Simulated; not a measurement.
Records of electronic-structure calculations.

```
! title: The perfect W wire along [111], 13 atoms a period
! method: DFT PBE, plane waves, PAW; relaxation of a wire's period; PAW set soft_1 (and 1 further level or step)
! program: unnamed code
! settings of one run: cutoff 420 eV, 1×1×30 k-mesh, Fermi-Dirac occupations, smearing width 0.05 eV, PAW set soft 1
! cost: 2 runs, 2.1 min in all on 4 threads of Intel Xeon Platinum 8559C (Emerald Rapids), shared host (the runs of this entry)
! notes: Values taken over the cell’s volume include its vacuum. Spin-orbit coupling is left out. Spin-orbit coupling is left out, which matters for the bands of heavy atoms.
! cell length, PBE: 2.664 Å
! ballistic conductance by band crossings, a lower bound, PBE: 18 G₀
CELL_PARAMETERS angstrom
15.76600 0.00000 0.00000
0.00000 14.56500 0.00000
0.00000 0.00000 2.66352
ATOMIC_POSITIONS crystal
W 0.22738 0.50000 0.00000
W 0.36377 0.75549 0.00097
W 0.50000 0.50000 0.00000
W 0.63623 0.75549 0.00097
W 0.35244 0.40783 0.31586
W 0.50000 0.68426 0.31718
W 0.64756 0.40783 0.31586
W 0.35244 0.59217 0.68414
W 0.50000 0.31574 0.68282
W 0.64756 0.59217 0.68414
W 0.36377 0.24451 0.99903
W 0.63623 0.24451 0.99903
W 0.77262 0.50000 0.00000
```

[Logs are printed without paths, hosts, clocks, repeated set-up lines and the standing remarks that a program may print on its own settings, such as how far it seeks lower states.]

[Hosts, paths, dates, database ids (printed as entryN), source tags and the programs' standing remarks are cut or masked in the printed files.]
